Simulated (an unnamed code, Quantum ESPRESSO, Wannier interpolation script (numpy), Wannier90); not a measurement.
## Is honeycomb sheet of GaAs topological?

Do the filled bands of honeycomb sheet of GaAs carry a topological index?

Main program and level: unnamed code; PBE, plane waves, spinors with spin–orbit coupling.

### 1. The starting structure

The cell holds 2 atoms: 1 Ga and 1 As. Cell: a = 4.043 Å, b = 4.043 Å, c = 13.600 Å, α = 90.0°, β = 90.0°, γ = 120.0°. own sheet built from covalent radii, 13 A of vacuum; start for a relaxation. Vacuum lies along c.

 

### 2. Coarse relaxation

The built sheet is only a guess, so atoms and in-plane cell are relaxed first, cheaply: no spin–orbit coupling and a coarse mesh. The height of the cell is held.

input.yaml reads:

```yaml
crystal:
  lattice:
    - [4.042808, 0.0, 0.0]
    - [-2.021404, 3.501175, 0.0]
    - [0.0, 0.0, 13.6]
  atoms:
    - { symbol: Ga, position: [0.33333333, 0.66666667, 0.52205882] }
    - { symbol: As, position: [0.66666667, 0.33333333, 0.47794118] }
kpoints:
  mp_grid: { grid: [5, 5, 1] }
scf:
  occupations: { method: fermi_dirac, width: 0.05 }
  max_iter: 100
hamiltonian:
  xc: pbe
relax:
  adjacent_minimum: "off"
  f_tol: 0.05
  max_steps: 40
  cell: { fix: [c, alpha, beta] }
```

On the command line:

```bash
dft run input.yaml --threads 4 --pin off --max-ram 10240MiB --backend cpu --events-out ev --progress --plain --runs-dir out
```

Numbers of over 12 decimals in the logs are rounded to 6 here.

What it wrote:

```text
Engine: dft, aarch64-unknown-linux-gnu
Pseudopotentials: kind: paw
Pseudopotential: Ga, paw, valence charge 13, recommended cutoff 420 eV (normal), Ga.paw
Pseudopotential: As, paw, valence charge 15, recommended cutoff 420 eV (normal), As.paw
Functional definition: PBE
  parameter kappa = 0.804
  parameter beta = 0.066725
  exchange = pbe_x(kappa = kappa, mu = beta*pi^2/3)
[...]
--- Relaxed structure (1 steps of the walk, 1 accepted, 1 SCFs on fresh bases) ---
  F+E_penalty+E_count = -8639.01535457 eV   max|allowed force component| = 3.809e-2 eV/Å   (the final SCF, on the basis selected at the relaxed cell)
  cell:  # Å, volume = 192.5023 Å³
    - [4.042808, 0.0, 0.0]
    - [-2.021404, 3.501175, 0.0]
    - [0.0, 0.0, 13.6]
  atoms:
    - { symbol: Ga, position: [0.333333, 0.666667, 0.52205882] }
    - { symbol: As, position: [0.666667, 0.333333, 0.47794118] }
[key lines of the parts left out:]
SCF converged after 6 iterations
Free energy (F): -8639.015355 eV
Fermi energy:    -1.592993 eV
P = ⅓ Tr σ = -0.0186 GPa (-0.186 kbar)
```

The job ended after 1.1 s (4 threads of Arm Neoverse V2, shared host; peak memory 0.42 GiB).

Little changed from the start: no atom moved by 0.005 Å and no cell edge by 0.1 %.

### 3. Relaxation

A finer mesh and a tighter force limit carry the relaxation on; a new start also renews the basis for the changed cell.

input.yaml reads:

```yaml
crystal:
  lattice:
    - [4.0428083287, 0.0, 0.0]
    - [-2.0214041644, 3.5011747153, 0.0]
    - [0.0, 0.0, 13.6]
  atoms:
    - { symbol: Ga, position: [0.3333333333, 0.6666666667, 0.52205882] }
    - { symbol: As, position: [0.6666666667, 0.3333333333, 0.47794118] }
kpoints:
  mp_grid: { grid: [7, 7, 1] }
scf:
  occupations: { method: fermi_dirac, width: 0.05 }
  max_iter: 100
hamiltonian:
  xc: pbe
relax:
  adjacent_minimum: "off"
  f_tol: 0.01
  max_steps: 60
  cell: { fix: [c, alpha, beta] }
```

What it wrote:

```text
[...]
Crystal: 2 atoms, lattice volume = 192.502 Å³
Basis set: ecut = 420 eV, 3765 PW (Γ), exchange–correlation on 60×60×192 points (8 copies of the dense FFT grid, shifted against one another)
Bands: 18, of which v1, the nominal top of the filled ones, is band 14 counted from 1 (13 counted from 0)
Symmetry: 6 space group operations
[...]
k-points: 8 of 49 (time reversal used)
[...]
0.000000      -0.002910      -0.000000
        0.000000      -0.000000      -0.002538
  P = ⅓ Tr σ = -0.0028 GPa (-0.028 kbar)
--- Relaxed structure (3 steps of the walk, 3 accepted, 1 SCFs on fresh bases) ---
[...]
cell:  # Å, volume = 192.5198 Å³
    - [4.042993, 2.886884729530997e-11, 0]
    - [-2.021496, 3.501335, 0]
    - [0, 0, 13.6]
  atoms:
    - { symbol: Ga, position: [0.333333, 0.666667, 0.521441] }
    - { symbol: As, position: [0.666667, 0.333333, 0.478559] }
[key lines of the parts left out:]
SCF converged after 5 iterations
Free energy (F): -8639.048351 eV
Fermi energy:    -1.628815 eV
```

The job ended after 2.2 s (4 threads; peak memory 0.44 GiB).

The steps of the relaxation:

| step | energy less that of the first step (eV) | largest force component (eV/Å) | pressure (GPa) | volume (Å³) |
| --- | --- | --- | --- | --- |
| 1 | 0.0000 | 0.0468 | -0.03 | 192.50 |
| 2 | -0.0003 | 0.0121 | -0.02 | 192.67 |
| 3 | -0.0004 | 0.0006 | 0.00 | 192.52 |
| 4* | -0.0004 | 0.0006 | 0.00 | 192.52 |

Relaxation steps marked * repeat the geometry before them on a plane-wave basis chosen anew for their cell, so energy and pressure can jump there.

The run keeps the 6 symmetry operations that it works with, so distortions that break them were not tested.

| cell as run | before | after | change |
| --- | --- | --- | --- |
| a (Å) | 4.043 | 4.043 | +0.0 % |
| b (Å) | 4.043 | 4.043 | +0.0 % |

The relaxed structure:

```xyz
2
Lattice="4.0430 0.0000 0.0000 -2.0215 3.5013 0.0000 0.0000 0.0000 13.6000" Properties=species:S:1:pos:R:3
Ga    0.0000    2.3342    7.0916
As    2.0215    1.1671    6.5084
```

### 4. SCF on spinors, the unnamed code

Spin–orbit coupling can change the order of the bands, so the run uses two-component states.

input.yaml reads:

```yaml
crystal:
  lattice:
    - [4.0429929248, 0.0, 0.0]
    - [-2.0214964624, 3.5013345802, 0.0]
    - [0.0, 0.0, 13.6]
  atoms:
    - { symbol: Ga, position: [0.3333333333, 0.6666666667, 0.5214411794] }
    - { symbol: As, position: [0.6666666667, 0.3333333333, 0.4785588206] }
kpoints:
  mp_grid: { grid: [6, 6, 1] }
  band_path:
    path:
      - [0.0, 0.0, 0.0]
      - [0.5, 0.0, 0.0]
      - [0.3333333333, 0.3333333333, 0.0]
      - [0.0, 0.0, 0.0]
    npoints: 15
scf:
  occupations: { method: fermi_dirac, width: 0.05 }
  n_extra_bands: 10
  max_iter: 120
hamiltonian:
  xc: pbe
magnetization:
  noncollinear: true
  spin_orbit: true
output:
  write_bands: true
  eigenvalues: true
checkpoint:
  write: ck
```

What it wrote:

```text
[...]
non-collinear run that drives no moment, with spin-orbit: no starting moment large enough to seed its density (crystal.atoms[].spin), no starting occupations that ask for one, no magnetisation constraint and no magnetic field, so the semilocal B_xc is pinned to zero
Crystal: 2 atoms, lattice volume = 192.520 Å³
Basis set: ecut = 420 eV, 3765 PW (Γ)
[...]
k-point 0: bands = [... 24 lower, -2.3961, -2.3961, -2.1790, -2.1790, -1.0438, -1.0438, 1.2692, 1.2692, ... 6 higher]
  k-point 1: bands = [... 24 lower, -3.7016, -3.6151, -2.7399, -2.7325, 0.2906, 0.3789, 1.4559, 1.4797, ... 6 higher]
  k-point 2: bands = [... 24 lower, -3.4371, -3.4180, -3.2266, -3.2106, 0.0652, 0.1114, 1.0383, 1.0394, ... 6 higher]
  k-point 6: bands = [... 24 lower, -5.3239, -5.2593, -2.1782, -2.1641, -0.3603, -0.3267, 3.2838, 3.2932, ... 6 higher]
[key lines of the parts left out:]
SCF converged after 8 iterations
Magnetization: |M| = 0.0000 μB,  M = (+0.0000, +0.0000, +0.0000) μB
Free energy (F): -8639.248706 eV
Fermi energy:    -1.580967 eV
```

It took 12 s on 4 threads; peak memory 0.88 GiB.

Numbers from this step:

* Fermi energy: -1.581 eV
* gap, the smaller of mesh and path: 1.12 eV

The run, held to time reversal, converged; its Fermi energy lies at -1.58 eV on this program's zero.

### 5. Topological invariants

The run restarts from the converged density, follows the filled states over planes of the zone, and reads parities where the symmetry of the state allows it.

input.yaml, the sections that differ from step 4:

```yaml
kpoints:
  mp_grid: { grid: [6, 6, 1] }
checkpoint:
  read: ck
output:
  topological_invariants: true
# crystal, scf, hamiltonian, magnetization: as in step 4
```

What it wrote:

```text
[...]
Crystal: 2 atoms, lattice volume = 192.520 Å³
Basis set: ecut = 420 eV, 3765 PW (Γ)
Bands: 38, of which v1, the nominal top of the filled ones, is band 28 counted from 1 (27 counted from 0)
Symmetry: 6 space group operations + 6 with time reversal
[...]
k-points: 7 of 36 (time reversal used)
[...]
--- Topological invariants of the lowest 28 bands, as many as the electrons (of this functional, at the state reached) ---
  two sampled axes: the sheet's index is ν = 0
  bands 28 and 29 are separated throughout the plane, as estimated from the states at the SCF's k-points
  smallest direct gap kept (no minimum is searched for): 1.1353 eV, known to 3.9e-4 eV, at k = (0.0000, 0.0000, 0.0000) in reciprocal vectors
  plane       ν
  k3 = 0      0
[key lines of the parts left out:]
Converged-ψ floor refinement (derivative, response, wavefunction or occupation consumer): ⟨swp⟩=6.0  Hψ=1975  notcnv=0
SCF converged after 3 iterations
Magnetization: |M| = 0.0000 μB,  M = (+0.0000, +0.0000, +0.0000) μB
Free energy (F): -8639.248706 eV
Fermi energy:    -1.580773 eV
```

Elapsed: 11 s, on 4 threads; peak memory 0.88 GiB.

Planes of the zone:

| normal | place | result |
| --- | --- | --- |
| b3 | centre | ν = 0 |

The Z₂ index is 0: no edge states are protected by time reversal.

### 6. Outcome

```json
{
 "direct gap between filled and empty bands": "open",
 "Z₂ index of the sheet": "0"
}
```

The Z₂ index is 0: no edge states are protected by time reversal.

[Logs and program files are shortened in this print: banners, set-up blocks, solver, clock and traceback lines can be left out without a mark of their own.]

[Logs are printed without paths, hosts, clocks, repeated set-up lines and the standing remarks that a program may print on its own settings, such as how far it seeks lower states.]

[Hosts, paths, dates, database ids (printed as entryN), source tags and the programs' standing remarks are cut or masked in the printed files.]

[Where a cell is said to come from a database of computed structures, the database is the Materials Project.]

[Lattice constants of own cells that a recipe calls measured were typed without a cited source.]

[This study's Quantum ESPRESSO runs used version 7.5.]
